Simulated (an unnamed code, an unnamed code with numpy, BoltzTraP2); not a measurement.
# Band extrema and thermoelectric coefficients of SiPbN2 (invented, chalcopyrite type), part 3 of 3

Wanted: the gap, valleys, effective masses and constant-relaxation-time transport of SiPbN2 (invented, chalcopyrite type).

unnamed code; DFT LDA, scalar-relativistic, plane waves, PAW.

So far, gap on the ground-state mesh (eV): step 3 (rough relaxation) 0.287; step 4 (relaxing the structure) 0.280; step 5 (tight relaxation) 0.285; step 9 (effective masses) 0.285.

### Step 10. Transport from the interpolated bands (continued)

The density of states has structure finer than the step of the table below, so its rows give means over 0.1 eV, whole bins alone (the curve runs from -1.5 to 1.78 eV). Peaks (eV: height): -0.82: 4.59, -0.42: 6.18, 1.54: 2.33.

Table of density of states by energy, zero at the valence-band maximum; means over each step:

```
energy (eV)  density of states (states/eV/cell)
       -1.4                                2.70
       -1.3                                2.41
       -1.2                                2.30
       -1.1                                2.91
       -1.0                                3.08
       -0.9                                3.85
       -0.8                                4.33
       -0.7                                3.79
       -0.6                                3.51
       -0.5                                3.77
       -0.4                                5.29
       -0.3                                2.78
       -0.2                                1.34
       -0.1                               0.698
        0.0                               0.134
        0.1                                   0
        0.2                                   0
        0.3                              0.0170
        0.4                              0.0547
        0.5                              0.0808
        0.6                               0.108
        0.7                               0.138
        0.8                               0.178
        0.9                               0.363
        1.0                               0.701
        1.1                               0.851
        1.2                                1.04
        1.3                                1.27
        1.4                                1.60
        1.5                                2.14
        1.6                                2.16
        1.7                                1.94
```

The hot, lightly doped rows show conduction by both carriers. Its onset is set by the gap, which a semilocal level does not get right.

Settings: bands on 14×14×14 points, 1507 star functions (5 a point), sums on 81×81×96; no shift of the gap.

The thermal density-of-states mass of electrons, 0.35 mₑ, agrees with 0.35 mₑ from the curvature and the valley count.

### Step 11. The same bands in BoltzTraP2

A public code on the same bands checks the own sums.

This step: DFT LDA, scalar-relativistic, plane waves, PAW; rigid bands, constant relaxation time (BoltzTraP2 26.3.1).

Command:

```console
$ btp2 -vv -n 4 interpolate -m 8 -e -0.1 -E 0.1 boltztrap.boltztrap
$ btp2 -vv -n 4 integrate interpolation.bt2 250:800:250
```

Elapsed: 3.2 s, on 4 threads of AMD EPYC 9R45, shared host; peak memory 0.85 GiB.

Resolved: 1.6 or more steps of the interpolation mesh to the thermal or Fermi wavevector, and some 400 points in the thermal shell; interpolated between the rows of .condtens and .halltens to the stated doping; y agrees with x. Transport, by row:

```
T (K)  doping (cm^-3, + holes)  mu - E_VBM (eV)  S x (uV/K)  S z (uV/K)  sigma/tau x (1/(Ω m s))  sigma/tau z (1/(Ω m s))  kappa_e/tau x (W/(m K s))  kappa_e/tau z (W/(m K s))  R_H xyz, B along z (cm³/C)  resolved by the mesh
  250                 -1.00e21           0.9649       -26.2         -24                  2.55e19                  1.11e20                    1.57e14                    6.88e14                    -0.00616                   yes
  250                 -3.00e20           0.6908       -17.9       -24.5                  1.21e19                  4.13e19                    7.14e13                    2.39e14                     -0.0207                    no
  250                 -1.00e20           0.4935       -43.4       -45.8                  4.90e18                  1.47e19                    2.84e13                    8.57e13                     -0.0622                    no
  250                 -3.00e19           0.3781       -89.1       -85.8                  1.58e18                  4.65e18                    8.54e12                    2.55e13                      -0.207                    no
  250                 -1.00e19           0.3227      -155.6        -155                  5.35e17                  1.59e18                    2.71e12                    8.02e12                      -0.623                    no
  250                 -1.00e18           0.2569      -336.9      -334.5                  5.40e16                  1.62e17                    2.69e11                    7.74e11                       -6.25                    no
  250                  1.00e18            0.083       547.6       529.5                  7.22e16                  1.26e16                    3.53e11                    8.59e10                           5                   yes
  250                  1.00e19           0.0319       351.4       339.5                  7.20e17                  1.25e17                    3.44e12                    5.25e11                         0.5                   yes
  250                  3.00e19           0.0051       260.6       248.2                  2.15e18                  3.70e17                    1.04e13                    1.57e12                       0.167                   yes
  250                  1.00e20          -0.0309       168.9       155.2                  7.02e18                  1.17e18                    3.58e13                    5.25e12                      0.0501                    no
  250                  3.00e20          -0.0792       102.6          85                  2.00e19                  3.05e18                    1.10e14                    1.49e13                      0.0169                    no
  250                  1.00e21          -0.1656        54.7        32.8                  5.89e19                  6.61e18                    3.30e14                    3.89e13                     0.00507                   yes
  500                 -1.00e21            0.954       -47.3       -47.6                  2.54e19                  1.09e20                    3.40e14                    1.35e15                    -0.00611                   yes
  500                 -3.00e20           0.6844       -37.8       -48.7                  1.18e19                  4.02e19                    1.38e14                    4.89e14                      -0.021                   yes
  500                 -1.00e20           0.4853       -79.5       -84.6                  4.77e18                  1.45e19                    5.14e13                    1.62e14                     -0.0626                   yes
  500                 -3.00e19           0.3616      -149.7      -153.3                  1.54e18                  4.55e18                    1.64e13                    4.67e13                      -0.207                    no
  500                 -1.00e19           0.2917      -211.4      -232.8                  5.41e17                  1.57e18                    1.09e13                    1.61e13                      -0.574                   yes
  500                 -1.00e18            0.213        28.2        -334                  1.78e17                  3.32e17                    2.31e13                    8.07e12                      -0.388                    no
  500                  1.00e18            0.183         293      -309.6                  1.95e17                  1.87e17                    2.18e13                    1.07e13                       0.708                    no
  500                  1.00e19           0.1147       430.8         173                  6.77e17                  1.36e17                    1.20e13                    1.36e13                       0.474                   yes
  500                  3.00e19           0.0664       354.8       297.3                  1.95e18                  3.04e17                    1.98e13                    7.96e12                       0.169                   yes
  500                  1.00e20           0.0086       257.9       233.3                  6.38e18                  9.36e17                    5.93e13                    9.77e12                      0.0512                   yes
  500                  3.00e20          -0.0546       175.3       154.5                  1.83e19                  2.52e18                    1.73e14                    2.51e13                      0.0171                   yes
  500                  1.00e21          -0.1499        99.5        95.4                  5.36e19                  6.28e18                    5.19e14                    8.11e13                     0.00513                   yes
  750                 -1.00e21            0.937       -67.9       -65.7                  2.56e19                  1.07e20                    5.43e14                    1.95e15                    -0.00602                   yes
  750                 -3.00e20           0.6706       -61.5       -76.3                  1.14e19                  3.95e19                    2.05e14                    7.42e14                     -0.0213                   yes
  750                 -1.00e20           0.4708        -110      -121.5                  4.62e18                  1.43e19                    7.85e13                    2.38e14                     -0.0624                   yes
  750                 -3.00e19           0.3384      -142.3      -195.3                  1.65e18                  4.70e18                    7.18e13                    7.89e13                      -0.165                   yes
  750                 -1.00e19           0.2729       -34.6      -243.8                  9.94e17                  2.24e18                    1.12e14                    5.13e13                      -0.152                   yes
  750                 -1.00e18           0.2387       107.5      -259.6                  9.11e17                  1.47e18                    1.26e14                    5.08e13                     -0.0204                    no
  750                  1.00e18           0.2285       154.4      -260.1                  9.25e17                  1.30e18                    1.26e14                    5.25e13                      0.0273                    no
  750                  1.00e19           0.1953       284.3      -235.6                  1.11e18                  8.90e17                    1.12e14                    6.33e13                       0.137                   yes
  750                  3.00e19           0.1453       356.5         -80                  1.94e18                  6.24e17                    8.15e13                    8.19e13                       0.132                   yes
  750                  1.00e20           0.0682       307.7       197.5                  5.59e18                  8.79e17                    8.96e13                    6.28e13                      0.0512                   yes
  750                  3.00e20           -0.013         225       208.4                  1.59e19                  2.15e18                    2.09e14                    5.20e13                      0.0175                   yes
  750                  1.00e21          -0.1217       139.3       150.1                  4.67e19                  5.94e18                    6.27e14                    1.11e14                     0.00522                   yes
```

### Step 12. Transport again, with the gap or the interpolation changed

Another number of star functions tests whether the interpolation has settled.

This step: DFT LDA, scalar-relativistic, plane waves, PAW (unnamed code with numpy post-processing).

This step gave:

* electron density-of-states mass at 300 K: 0.354 m_e, all valleys; rough where light

Mean of the diagonal. Table of Seebeck coefficient by n-type doping:

```
n-type doping (cm^-3)  300 K (μV/K)  600 K (μV/K)  900 K (μV/K)
               1.0e17          -268          -0.4           2.7
               1.0e18          -354         -32.4          -2.4
               3.0e18          -269         -96.7         -13.8
               1.0e19             -          -190         -51.9
               3.0e19          -104          -165          -122
               1.0e20         -49.5         -94.7          -126
               3.0e20         -24.9         -51.3         -83.3
               1.0e21         -30.7         -55.3         -78.7
```

Mean of the diagonal. Table of Seebeck coefficient by p-type doping:

```
p-type doping (cm^-3)  300 K (μV/K)  600 K (μV/K)  900 K (μV/K)
               1.0e17           217           6.7           3.8
               1.0e18           534          38.3             9
               3.0e18           471           101          20.2
               1.0e19           372           225          57.2
               3.0e19           280           313           132
               1.0e20           186           270           227
               3.0e20           113           192           234
               1.0e21          57.6           117           165
```

The hot, lightly doped rows show conduction by both carriers. Its onset is set by the gap, which a semilocal level does not get right.

Settings: bands on 14×14×14 points, 636 star functions (2 a point), sums on 60×60×70; no shift of the gap.

For p-type 1e18 cm⁻³ at 900 K the Seebeck coefficient goes from 9 to 9 µV/K.

### Step 13. Outcome

| Quantity | Value |
| --- | --- |
| gap | 0.285 eV, indirect |
| valence-band maximum | Γ–S0 at 0.77 |
| conduction-band minimum | Γ |
| electron masses (mₑ) | 0.172, 0.502, 0.502 |
| hole masses (mₑ) | 0.246, 0.669, 1.86 |
| hole valleys | 4 |
| Seebeck coefficient at 300 K, n-type 1e19 cm⁻³ (x, y, z) | -175, -175, -174 µV/K |
| Seebeck coefficient at 300 K, p-type 1e19 cm⁻³ (x, y, z) | 376, 376, 361 µV/K |

What this shows: SiPbN2 (invented, chalcopyrite type) has an indirect gap of 0.28 eV at this level, from Γ–S0 at 0.77 to Γ, with conductivity masses of 0.31 mₑ (from the curvature) for electrons and 0.49 mₑ for holes. The conduction valley is anisotropic: its heaviest mass is 2.9 times its lightest. At 1e20 cm⁻³ and 300 K the power factor over τ is larger for holes, by a factor of 8.6; equal relaxation times are assumed, which favours heavy bands. At low doping and high temperature, carriers excited across this gap cut the Seebeck coefficient and raise the Lorenz number. Semilocal functionals usually give gaps that are too small, and light masses that are too light along with them. Spin–orbit coupling is left out, which can shift and split bands of the heavier elements. The structure was built on a prototype and is not known to exist; its stability against other structures was not tested. A zone-centre mode is imaginary: this structure is unstable and would distort. Heavy hole masses rest on level differences of a few meV, which the changing plane-wave count disturbs at this cutoff; they can be off by a quarter.

[Launcher and loader lines and one remark on files are left out of these logs.]

[Logs are printed without paths, hosts, clocks, repeated set-up lines and the standing remarks that a program may print on its own settings, such as how far it seeks lower states.]

[Hosts, paths, dates, database ids (printed as entryN), source tags and the programs' standing remarks are cut or masked in the printed files.]
